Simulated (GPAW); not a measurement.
# H2 in line between two Cu chains: relaxation, then transmission at several levels

Aim: the conductance of H2 in line between two Cu chains after relaxation, and whether geometry, basis or functional moves it most.

Program: GPAW 26.7.0. Level of theory: GPAW LCAO, PAW setups; relaxation of the junction within the symmetry of its start, lead ends held, in the first sound run; inputs show where later runs differ. Results are calculated unless marked as measured.

This is a report of a sequence of runs, with most program output left out.

**1. The starting structure**

The cell holds 14 atoms: 12 Cu and 2 H. Cell: a = 9.000 Å, b = 9.000 Å, c = 28.916 Å, α = 90.0°, β = 90.0°, γ = 90.0°. Regions: left lead, 6 atoms (6 Cu); channel, 2 atoms (2 H); right lead, 6 atoms (6 Cu). Vacuum lies along a and b. The structure is stacked along c, and the current runs across the ab planes.

**2. Relaxation**

Transmission follows bond lengths closely, so the atoms between the held lead ends are relaxed first, within whatever symmetry the start has.

Contents of run.py:

```python
import json
from ase import Atoms
from ase.constraints import FixAtoms
from ase.optimize import BFGS
from gpaw import GPAW, FermiDirac

device = Atoms(
    ['Cu', 'Cu', 'Cu', 'Cu', 'Cu', 'Cu', 'H', 'H', 'Cu', 'Cu', 'Cu', 'Cu', 'Cu', 'Cu'],
    positions=[
        [4.50000, 4.50000, 1.15000],
        [4.50000, 4.50000, 3.45000],
        [4.50000, 4.50000, 5.75000],
        [4.50000, 4.50000, 8.05000],
        [4.50000, 4.50000, 10.35000],
        [4.50000, 4.50000, 12.65000],
        [4.50000, 4.50000, 14.03300],
        [4.50000, 4.50000, 14.88300],
        [4.50000, 4.50000, 16.26600],
        [4.50000, 4.50000, 18.56600],
        [4.50000, 4.50000, 20.86600],
        [4.50000, 4.50000, 23.16600],
        [4.50000, 4.50000, 25.46600],
        [4.50000, 4.50000, 27.76600]],
    cell=[[9.0, 0.0, 0.0], [0.0, 9.0, 0.0], [0.0, 0.0, 28.916]],
    pbc=True)

device.set_constraint(FixAtoms([0, 1, 2, 3, 4, 9, 10, 11, 12, 13]))
device.calc = GPAW(mode='lcao', basis='dzp', xc='PBE', h=0.18,
                   kpts={'size': (1, 1, 3), 'gamma': True},
                   symmetry={'tolerance': 1e-3, 'extra_ids': [1, 1, 1, 1, 1, 0, 0, 0, 0, 1, 1, 1, 1, 1]},
                   occupations=FermiDirac(0.1), maxiter=250,
                   mixer=dict(beta=0.1, nmaxold=8, weight=100.0),
                   convergence=dict(density=0.0001), txt='relax.txt')
path = []
opt = BFGS(device, maxstep=0.15)
opt.attach(lambda: path.append((device.get_potential_energy(), device.positions.tolist(), device.get_forces().tolist())))
relaxed = bool(opt.run(fmax=0.05, steps=50))
json.dump(dict(relaxed=relaxed, path=path, positions=device.positions.tolist(), moments=device.get_magnetic_moments().tolist(),
               forces=device.get_forces(apply_constraint=False).tolist()), open('result.json', 'w'))
```

On the command line:

```console
$ OMP_NUM_THREADS=1 OPENBLAS_NUM_THREADS=1 python run.py
```

The job ended after 2.4 min (1 thread of Arm Neoverse V1, shared host; peak memory 1.2 GiB).

Relaxation path:

```csv
step,energy less that of the first step (eV),largest force (eV/Å)
1,0.0000,2.9062
2,-0.1997,1.8287
3,-0.3582,0.5581
4,-0.3744,0.2947
5,-0.3764,0.1170
6,-0.3771,0.0167
```

The atoms that moved most (Å):

```csv
atom,dx,dy,dz,length
Cu6,0.000,0.000,-0.139,0.139
Cu9,0.000,0.000,0.139,0.139
H8,0.000,0.000,0.009,0.009
H7,0.000,0.000,-0.009,0.009
```

The relaxation lowered the energy of the cell by 0.377 eV (energies extrapolated to zero smearing; the optimiser's log prints free energies). The largest force left on a free atom is 0.017 eV/Å.

**3. Double-zeta polarised basis**

Localised orbitals split the wire into layers that couple to their neighbours alone, which is what the Green's function method needs; double zeta with polarisation is the usual level for numbers.

This step: GPAW LCAO, PAW setups; Landauer transmission from Green's functions with principal layers (ASE), zero bias (GPAW 26.7.0).

Contents of run.py:

```python
import json
import numpy as np
from ase import Atoms
from ase.transport.calculators import TransportCalculator
from gpaw import GPAW, FermiDirac
from gpaw.lcao.tools import get_lcao_hamiltonian
from scipy.linalg import eigh

# The junction with lead layers at both ends, along the third cell vector
device = Atoms(
    ['Cu', 'Cu', 'Cu', 'Cu', 'Cu', 'Cu', 'H', 'H', 'Cu', 'Cu', 'Cu', 'Cu', 'Cu', 'Cu'],
    positions=[
        [4.50000, 4.50000, 1.15000],
        [4.50000, 4.50000, 3.45000],
        [4.50000, 4.50000, 5.75000],
        [4.50000, 4.50000, 8.05000],
        [4.50000, 4.50000, 10.35000],
        [4.50000, 4.50000, 12.51130],
        [4.50000, 4.50000, 14.02391],
        [4.50000, 4.50000, 14.89209],
        [4.50000, 4.50000, 16.40470],
        [4.50000, 4.50000, 18.56600],
        [4.50000, 4.50000, 20.86600],
        [4.50000, 4.50000, 23.16600],
        [4.50000, 4.50000, 25.46600],
        [4.50000, 4.50000, 27.76600]],
    cell=[[9.0, 0.0, 0.0], [0.0, 9.0, 0.0], [0.0, 0.0, 28.916]],
    pbc=True)

# One principal layer of the lead: the first 3 atoms of the device
lead = Atoms(
    ['Cu', 'Cu', 'Cu'],
    positions=[
        [4.50000, 4.50000, 1.15000],
        [4.50000, 4.50000, 3.45000],
        [4.50000, 4.50000, 5.75000]],
    cell=[[9.0, 0.0, 0.0], [0.0, 9.0, 0.0], [0.0, 0.0, 6.9]],
    pbc=True)

settings = dict(mode='lcao', basis='dzp', xc='PBE', h=0.2,
                occupations=FermiDirac(0.1), maxiter=250,
                mixer=dict(beta=0.1, nmaxold=8, weight=100.0),
                convergence=dict(density=0.0001))
energies = np.arange(-2, 2 + 1e-9, 0.025)
eta = 0.0001
n1, n2 = 1, 1
# k and -k transmit alike, so half of the mesh across the current serves
mesh = [(i, j) for i in range(n1) for j in range(n2) if (i, j) <= (-i % n1, -j % n2)]
weights = np.array([1 if (i, j) == (-i % n1, -j % n2) else 2 for i, j in mesh]) / (n1 * n2)

# [... helper functions left out ...]
fermi_lead = ground_state(lead, (1, 1, 16), 'lead.txt')
fermi_device = ground_state(device, (1, 1, 3), 'device.txt')
# [... loop over the mesh left out, but for ...]
        # Shift the lead onto the potential of the device's first layer
        shift = ((H[:, 0, 0] - H0[:, 0, 0]) / S0[0, 0]).real.mean()
# [...]
kT = 8.617333e-5 * 300
bias = [0.1, 0.2, 0.5, 1.0, 1.5, 2.0]
# [... integrals and printing left out ...]
```

Elapsed: 43 s, on 1 thread; peak memory 0.91 GiB.

This step gave:

| Property | Result |
| --- | --- |
| conductance | 0.6651 G₀ |
| largest coupling past the next principal layer | 4.59e-5 eV |
| largest misfit of the first principal layer | 0.01666 eV |
| shift that aligns the lead | 0.001192 eV |
| basis functions of the junction | 190 |
| basis functions of a principal layer | 45 |
| transmission at the Fermi level (one spin) | 0.6639 |

One spin. Table of transmission, zone mean by energy, zero at the Fermi level:

| energy (eV) | transmission, zone mean |
| --- | --- |
| -2.000 | 0.950 |
| -1.800 | 0.952 |
| -1.600 | 0.940 |
| -1.400 | 0.774 |
| -1.200 | 0.757 |
| -1.000 | 0.865 |
| -0.800 | 0.924 |
| -0.600 | 0.954 |
| -0.400 | 0.981 |
| -0.200 | 0.670 |
| 0.000 | 0.664 |
| 0.200 | 0.734 |
| 0.400 | 0.794 |
| 0.600 | 0.840 |
| 0.800 | 0.875 |
| 1.000 | 0.905 |
| 1.200 | 0.930 |
| 1.400 | 0.953 |
| 1.600 | 0.972 |
| 1.800 | 0.986 |
| 2.000 | 0.995 |

Not self-consistent under bias; the bias window is split evenly. Current through one cell, from the zero-bias transmission against bias:

```csv
bias (V),"current through one cell, from the zero-bias transmission (μA)"
0.100,5.16
0.200,10.3
0.500,27.0
1.000,60.8
1.500,95.6
2.000,130
```

Transmission of the three most open eigenchannels against energy, zero at the Fermi level:

```
energy (eV)  channel 1  channel 2  channel 3
     -2.000      0.950          0          0
     -1.900      0.952          0          0
     -1.800      0.952     3.0e-9     3.0e-9
     -1.700      0.947    0.00280    0.00280
     -1.600      0.934    0.00281    0.00281
     -1.500      0.900    0.00265    0.00265
     -1.400      0.769    0.00259    0.00259
     -1.300     0.0173    0.00249    0.00249
     -1.200      0.735     0.0176    0.00246
     -1.100      0.805     0.0130    0.00253
     -1.000      0.848     0.0117    0.00267
     -0.900      0.884     0.0111    0.00281
     -0.800      0.908     0.0107    0.00292
     -0.700      0.921     0.0106    0.00306
     -0.600      0.937     0.0109    0.00332
     -0.500      0.955     0.0112    0.00367
     -0.400      0.962     0.0111    0.00391
     -0.300      0.948    0.00930    0.00371
     -0.200      0.665    0.00254    0.00254
     -0.100      0.639    3.1e-12    3.1e-12
      0.000      0.664          0          0
      0.100      0.699          0          0
      0.200      0.734          0          0
      0.300      0.766          0          0
      0.400      0.794          0          0
      0.500      0.818          0          0
      0.600      0.840          0          0
      0.700      0.858          0          0
      0.800      0.875          0          0
      0.900      0.890          0          0
      1.000      0.905          0          0
      1.100      0.918          0          0
      1.200      0.930          0          0
      1.300      0.942          0          0
      1.400      0.953          0          0
      1.500      0.963          0          0
      1.600      0.972          0          0
      1.700      0.980          0          0
      1.800      0.986          0          0
      1.900      0.991          0          0
      2.000      0.995          0          0
```

Couplings past the next layer reach 4.6e-5 eV, small enough to drop; the matrix elements of the cell's first layer differ from the bulk lead's by up to 0.017 eV. That layer keeps its own values in the calculation, and only beyond it is the lead taken as perfect. The Fermi levels of lead and junction count from different zeros of potential, one for each periodic cell; with both set to zero, the small remaining shift is what aligns them. By hand: G = 0.6651 × 77.48 μS = 51.5 μS, a resistance of 19.4 kΩ; at 0.1 V a linear junction would pass 5.15 μA, and the integral over the bias window gives 5.16 μA.

**4. Single-zeta polarised basis**

The second zeta is dropped, the polarisation orbitals stay.

run.py: that of step 3 with these lines changed.

```diff
@@ -39,3 +39,3 @@
 
-settings = dict(mode='lcao', basis='dzp', xc='PBE', h=0.2,
+settings = dict(mode='lcao', basis='szp(dzp)', xc='PBE', h=0.2,
                 occupations=FermiDirac(0.1), maxiter=250,
```

Run time: 34 s. Hardware: 1 thread; peak memory 0.9 GiB.

This step gave:

* conductance: 0.6673 G₀
* largest coupling past the next principal layer: 4.61e-5 eV
* largest misfit of the first principal layer: 0.02092 eV
* shift that aligns the lead: 5.13e-4 eV
* basis functions of the junction: 116
* basis functions of a principal layer: 27
* transmission at the Fermi level (one spin): 0.6666

One spin. Table of transmission, zone mean by energy, zero at the Fermi level:

```
energy (eV)  transmission, zone mean
     -2.000                    0.974
     -1.900                    0.975
     -1.800                    0.974
     -1.700                    0.975
     -1.600                    0.964
     -1.500                    0.934
     -1.400                    0.800
     -1.300                  0.00480
     -1.200                    0.704
     -1.100                    0.802
     -1.000                    0.862
     -0.900                    0.901
     -0.800                    0.914
     -0.700                    0.913
     -0.600                    0.920
     -0.500                    0.944
     -0.400                    0.965
     -0.350                    0.969
     -0.300                    0.963
     -0.200                    0.644
     -0.100                    0.626
      0.000                    0.667
      0.100                    0.712
      0.200                    0.754
      0.300                    0.791
      0.400                    0.821
      0.500                    0.847
      0.600                    0.868
      0.700                    0.888
      0.800                    0.904
      0.900                    0.919
      1.000                    0.932
      1.100                    0.944
      1.200                    0.955
      1.300                    0.965
      1.400                    0.974
      1.500                    0.981
      1.600                    0.987
      1.700                    0.992
      1.800                    0.996
      1.900                    0.998
      2.000                    0.999
```

Not self-consistent under bias; the bias window is split evenly. Current through one cell, from the zero-bias transmission against bias:

```csv
bias (V),"current through one cell, from the zero-bias transmission (μA)"
0.100,5.17
0.200,10.4
0.500,27.2
1.000,61.3
1.500,96.1
2.000,131
```

The transmission of the three most open eigenchannels by energy, zero at the Fermi level:

```
energy (eV)  channel 1  channel 2  channel 3
     -2.000      0.974          0          0
     -1.900      0.975          0          0
     -1.800      0.974     6.6e-8     6.6e-8
     -1.700      0.969    0.00266    0.00266
     -1.600      0.959    0.00275    0.00275
     -1.500      0.929    0.00248    0.00248
     -1.400      0.796    0.00231    0.00231
     -1.300    0.00221    0.00221     3.8e-4
     -1.200      0.686     0.0136    0.00221
     -1.100      0.786     0.0106    0.00233
     -1.000      0.847    0.00953    0.00252
     -0.900      0.887    0.00870    0.00267
     -0.800      0.900    0.00815    0.00275
     -0.700      0.899    0.00798    0.00281
     -0.600      0.906    0.00809    0.00298
     -0.500      0.929    0.00832    0.00332
     -0.400      0.949    0.00846    0.00377
     -0.300      0.947    0.00769    0.00407
     -0.200      0.637    0.00351    0.00351
     -0.100      0.626    2.4e-10    2.4e-10
      0.000      0.667          0          0
      0.100      0.712          0          0
      0.200      0.754          0          0
      0.300      0.791          0          0
      0.400      0.821          0          0
      0.500      0.847          0          0
      0.600      0.868          0          0
      0.700      0.888          0          0
      0.800      0.904          0          0
      0.900      0.919          0          0
      1.000      0.932          0          0
      1.100      0.944          0          0
      1.200      0.955          0          0
      1.300      0.965          0          0
      1.400      0.974          0          0
      1.500      0.981          0          0
      1.600      0.987          0          0
      1.700      0.992          0          0
      1.800      0.996          0          0
      1.900      0.998          0          0
      2.000      0.999          0          0
```

The conductance, 0.667 G₀, lies 0.3 % above that of the dzp run.

**5. GPAW, sz: basis = "sz(dzp)"**

One function for each valence shell of the setup, as for a first survey of a large system.

run.py: that of step 4 with these lines changed.

```diff
@@ -39,3 +39,3 @@
 
-settings = dict(mode='lcao', basis='szp(dzp)', xc='PBE', h=0.2,
+settings = dict(mode='lcao', basis='sz(dzp)', xc='PBE', h=0.2,
                 occupations=FermiDirac(0.1), maxiter=250,
```

Wall time 27 s (1 thread); peak memory 0.86 GiB.

This step gave:

| Property | Result |
| --- | --- |
| conductance | 0.7553 G₀ |
| largest coupling past the next principal layer | 4.64e-5 eV |
| largest misfit of the first principal layer | 0.02294 eV |
| shift that aligns the lead | 0.001489 eV |
| basis functions of the junction | 74 |
| basis functions of a principal layer | 18 |
| transmission at the Fermi level (one spin) | 0.7565 |

One spin. Transmission, zone mean against energy, zero at the Fermi level:

```csv
energy (eV),"transmission, zone mean"
-2.000,0.951
-1.900,0.959
-1.800,0.967
-1.700,0.975
-1.600,0.978
-1.500,0.963
-1.400,0.179
-1.300,0.809
-1.200,0.868
-1.100,0.914
-1.000,0.946
-0.900,0.956
-0.800,0.945
-0.700,0.928
-0.600,0.932
-0.500,0.962
-0.400,0.984
-0.300,0.950
-0.200,0.630
-0.100,0.698
0.000,0.757
0.100,0.804
0.200,0.842
0.300,0.873
0.400,0.897
0.500,0.916
0.600,0.931
0.700,0.944
0.800,0.954
0.900,0.962
1.000,0.970
1.100,0.976
1.200,0.981
1.300,0.985
1.400,0.988
1.500,0.991
1.600,0.994
1.700,0.996
1.800,0.997
1.900,0.998
2.000,0.999
```

The conductance, 0.755 G₀, lies 14 % above that of the dzp run.

**6. RPBE in the dzp basis: xc = "RPBE"**

Back in the dzp basis, the functional changes from PBE to RPBE, to set the spread between functionals beside that between bases.

run.py: that of step 5 with these lines changed.

```diff
@@ -39,3 +39,3 @@
 
-settings = dict(mode='lcao', basis='sz(dzp)', xc='PBE', h=0.2,
+settings = dict(mode='lcao', basis='dzp', xc='RPBE', h=0.2,
                 occupations=FermiDirac(0.1), maxiter=250,
```

Wall time 46 s (1 thread); peak memory 0.91 GiB.

This step gave:

- conductance: 0.6546 G₀
- largest coupling past the next principal layer: 5.01e-5 eV
- largest misfit of the first principal layer: 0.01531 eV
- shift that aligns the lead: 0.002145 eV
- basis functions of the junction: 190
- basis functions of a principal layer: 45
- transmission at the Fermi level (one spin): 0.6533

One spin. Table of transmission, zone mean by energy, zero at the Fermi level:

| energy (eV) | transmission, zone mean |
| --- | --- |
| -2.000 | 0.953 |
| -1.900 | 0.956 |
| -1.800 | 0.955 |
| -1.700 | 0.956 |
| -1.600 | 0.942 |
| -1.500 | 0.906 |
| -1.400 | 0.772 |
| -1.300 | 0.0373 |
| -1.200 | 0.745 |
| -1.100 | 0.816 |
| -1.000 | 0.858 |
| -0.900 | 0.890 |
| -0.800 | 0.920 |
| -0.700 | 0.938 |
| -0.600 | 0.957 |
| -0.500 | 0.975 |
| -0.400 | 0.981 |
| -0.300 | 0.963 |
| -0.200 | 0.661 |
| -0.100 | 0.629 |
| 0.000 | 0.653 |
| 0.100 | 0.688 |
| 0.200 | 0.724 |
| 0.300 | 0.757 |
| 0.400 | 0.786 |
| 0.500 | 0.812 |
| 0.600 | 0.834 |
| 0.700 | 0.854 |
| 0.800 | 0.872 |
| 0.900 | 0.887 |
| 1.000 | 0.902 |
| 1.100 | 0.916 |
| 1.200 | 0.929 |
| 1.300 | 0.941 |
| 1.400 | 0.952 |
| 1.500 | 0.962 |
| 1.600 | 0.971 |
| 1.700 | 0.978 |
| 1.800 | 0.985 |
| 1.900 | 0.990 |
| 2.000 | 0.994 |

The conductance, 0.655 G₀, lies 1.6 % below that of the dzp run.

**7. Without the relaxation: geometry = "as built"**

The dzp basis with PBE on the structure as first built shows what the relaxation was worth.

run.py: that of step 6 with these lines changed.

```diff
@@ -17,6 +17,6 @@
         [4.50000, 4.50000, 10.35000],
-        [4.50000, 4.50000, 12.51130],
-        [4.50000, 4.50000, 14.02391],
-        [4.50000, 4.50000, 14.89209],
-        [4.50000, 4.50000, 16.40470],
+        [4.50000, 4.50000, 12.65000],
+        [4.50000, 4.50000, 14.03300],
+        [4.50000, 4.50000, 14.88300],
+        [4.50000, 4.50000, 16.26600],
         [4.50000, 4.50000, 18.56600],
@@ -39,3 +39,3 @@
 
-settings = dict(mode='lcao', basis='dzp', xc='RPBE', h=0.2,
+settings = dict(mode='lcao', basis='dzp', xc='PBE', h=0.2,
                 occupations=FermiDirac(0.1), maxiter=250,
```

The job ended after 45 s (1 thread; peak memory 0.91 GiB).

This step gave:

| Property | Result |
| --- | --- |
| conductance | 0.7522 G₀ |
| largest coupling past the next principal layer | 4.59e-5 eV |
| largest misfit of the first principal layer | 0.01445 eV |
| shift that aligns the lead | -4.44e-4 eV |
| transmission at the Fermi level (one spin) | 0.7506 |

One spin. Transmission, zone mean against energy, zero at the Fermi level:

| energy (eV) | transmission, zone mean |
| --- | --- |
| -2.000 | 0.814 |
| -1.900 | 0.802 |
| -1.800 | 0.793 |
| -1.725 | 2.74 |
| -1.700 | 1.91 |
| -1.600 | 0.977 |
| -1.500 | 0.903 |
| -1.400 | 0.996 |
| -1.300 | 0.0259 |
| -1.200 | 0.350 |
| -1.100 | 0.506 |
| -1.000 | 0.596 |
| -0.900 | 0.679 |
| -0.800 | 0.746 |
| -0.700 | 0.791 |
| -0.600 | 0.829 |
| -0.500 | 0.869 |
| -0.400 | 0.905 |
| -0.300 | 0.925 |
| -0.200 | 0.795 |
| -0.100 | 0.746 |
| 0.000 | 0.751 |
| 0.100 | 0.769 |
| 0.200 | 0.791 |
| 0.300 | 0.812 |
| 0.400 | 0.831 |
| 0.500 | 0.848 |
| 0.600 | 0.863 |
| 0.700 | 0.877 |
| 0.800 | 0.889 |
| 0.900 | 0.900 |
| 1.000 | 0.911 |
| 1.100 | 0.921 |
| 1.200 | 0.930 |
| 1.300 | 0.940 |
| 1.400 | 0.948 |
| 1.500 | 0.957 |
| 1.600 | 0.965 |
| 1.700 | 0.972 |
| 1.800 | 0.978 |
| 1.900 | 0.984 |
| 2.000 | 0.988 |

The conductance, 0.752 G₀, lies 13 % above that of the dzp run.

**8. All levels side by side**

Times are for 1 thread of Arm Neoverse V1, shared host. Results by setting:

```csv
no.,run,conductance (G₀),time,memory (GiB)
1,dzp,0.6651,43 s,0.91
2,szp,0.6673,34 s,0.9
3,sz,0.7553,27 s,0.86
4,dzp RPBE,0.6546,46 s,0.91
5,asbuilt,0.7522,45 s,0.91
```

(Continued in part 2 of 2.)

[Logs are printed without paths, hosts, clocks, repeated set-up lines and the standing remarks that a program may print on its own settings, such as how far it seeks lower states.]

[Hosts, paths, dates, database ids (printed as entryN), source tags and the programs' standing remarks are cut or masked in the printed files.]
